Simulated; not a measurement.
WSe2 (2H monolayer), computed twice by G0W0.

The cell holds 3 atoms: 1 W and 2 Se. Cell: a = 3.285 Å, b = 3.285 Å, c = 29.900 Å, α = 90.0°, β = 90.0°, γ = 120.0°. Vacuum lies along c.

```
W Se
1.0
     3.28502    0.00000    0.00000
    -1.64251    2.84491    0.00000
     0.00000    0.00000   29.90000
W Se
1 2
Cartesian
  0.0000 1.8966 14.9500
  1.6425 0.9483 16.6348
  1.6425 0.9483 13.2652
```

The structure was relaxed with PBE-D3(BJ). The runs that relaxed it are not among those shown. Spin-orbit coupling is left out unless a run names it.

The first (start PBE, 6×6×1 mesh, 454 empty bands, screening to 80 eV, PAW set soft_1 files; 1 × NVIDIA H100 80GB HBM3 (shared by 6 runs) with 2 threads of AMD EPYC 7R13 (Zen 3), shared host) gave, on its mesh: starting gap 1.65 eV, G0W0 gap 2.29 eV, mean of 1 + 4πα/V (set by the cell height) 3.14, 14 s.

The second gave: starting gap 1.65 eV, G0W0 gap 2.26 eV, mean of 1 + 4πα/V (set by the cell height) 3.19, 10 s.

Question: What was changed in the input? Choose among start, files, mesh, bands and cutoff, frequency model or another key.

Changed: empty bands from 454 to 185 and screening cutoff (eV) from 80.0 to 44. The starting gap stayed, which rules out the functional and points to the GW step. Other changes could give like numbers; this is the one that was made.

Limits: not at the basis limit; coarse mesh for a sheet; no spin-orbit coupling.

[Paths, hosts, dates, memory and timing lines, banners, echoed tables and standing remarks are left out of the program output.]

[Logs are printed without paths, hosts, clocks, repeated set-up lines and the standing remarks that a program may print on its own settings, such as how far it seeks lower states.]

[Runs of the session that timed out or met a known fault of the program may be left out.]

[Cells called generated may have been cut or substituted from an entry of the Crystallography Open Database or the Materials Project.]

[Hosts, paths, dates, database ids (printed as entryN), source tags and the programs' standing remarks are cut or masked in the printed files.]
